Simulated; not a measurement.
# Calculated records

### Core levels around AlV (split vacancy) in C (Fd-3m)

The cell holds 63 atoms: 62 C and 1 Al. Cell: a = 7.120 Å, b = 7.120 Å, c = 7.120 Å, α = 90.0°, β = 90.0°, γ = 90.0°. It derives from C (space group Fd-3m). Nearest the centre at fractional (0.438, 0.438, 0.562): Al63 at 0.01 Å, C22 at 2.02 Å, C26 at 2.02 Å, C37 at 2.02 Å, C41 at 2.03 Å, C12 at 2.04 Å, C59 at 2.05 Å, C6 at 2.65 Å.

- method: plane-wave PAW DFT, r2SCAN; core-level binding energies by total-energy differences with a full core hole, atom by atom
- program: unnamed code
- settings: cutoff 500 eV, 1×1×1 k-mesh, smearing width 0.01 eV, host energy dense -251.556 eV/atom, host miss at planned k 0.0976385 eV/atom, planned k 1x1x1 Gamma-centred, labelled C_a: 0, Al_b: 62, C_c: 21, C_d: 5, C_e: 48, C_f: 51, PAW set soft 2, cell from the host's, relaxed in a run of its own
- cost: 1 run, 2.7 min in all on 4 threads of Arm Neoverse V1, shared host (the runs of this entry)
- notes: In doubt: the core-hole state may not be the lowest, which bears on core levels. The run is spin-polarised, with a total moment of 1.00 μB a cell (absolute 1.21). One k-point samples the zone, so gaps and level spacings can miss the band edges. The program’s warnings: locked moment state unchecked and stability check not made. What this leaves open: sampling at the zone centre alone can move energies of charged and open-shell states by tenths of an eV or more in cells of this size; the images are only 7.1 Å apart; r2SCAN makes the gap too small and tends to spread out bound carriers.
- shift of C 1s on C22, 2.0 Å from the centre: -2.22 eV
- shift of C 1s on C49, 3.1 Å from the centre: -0.20 eV
- shift of C 1s on C52, 3.6 Å from the centre: -0.16 eV
- shift of C 1s on C6, 2.6 Å from the centre: -0.14 eV

The largest shift is -2.22 eV, on C22: a lower binding energy, as for an atom that has gained charge or whose hole is screened by the defect's electrons. Total-energy differences hold the final-state screening. The far atom is only some ångströms off, so it stands for the bulk roughly; holes see their images.

[Hosts, paths, dates, database ids (printed as entryN), source tags and the programs' standing remarks are cut or masked in the printed files.]
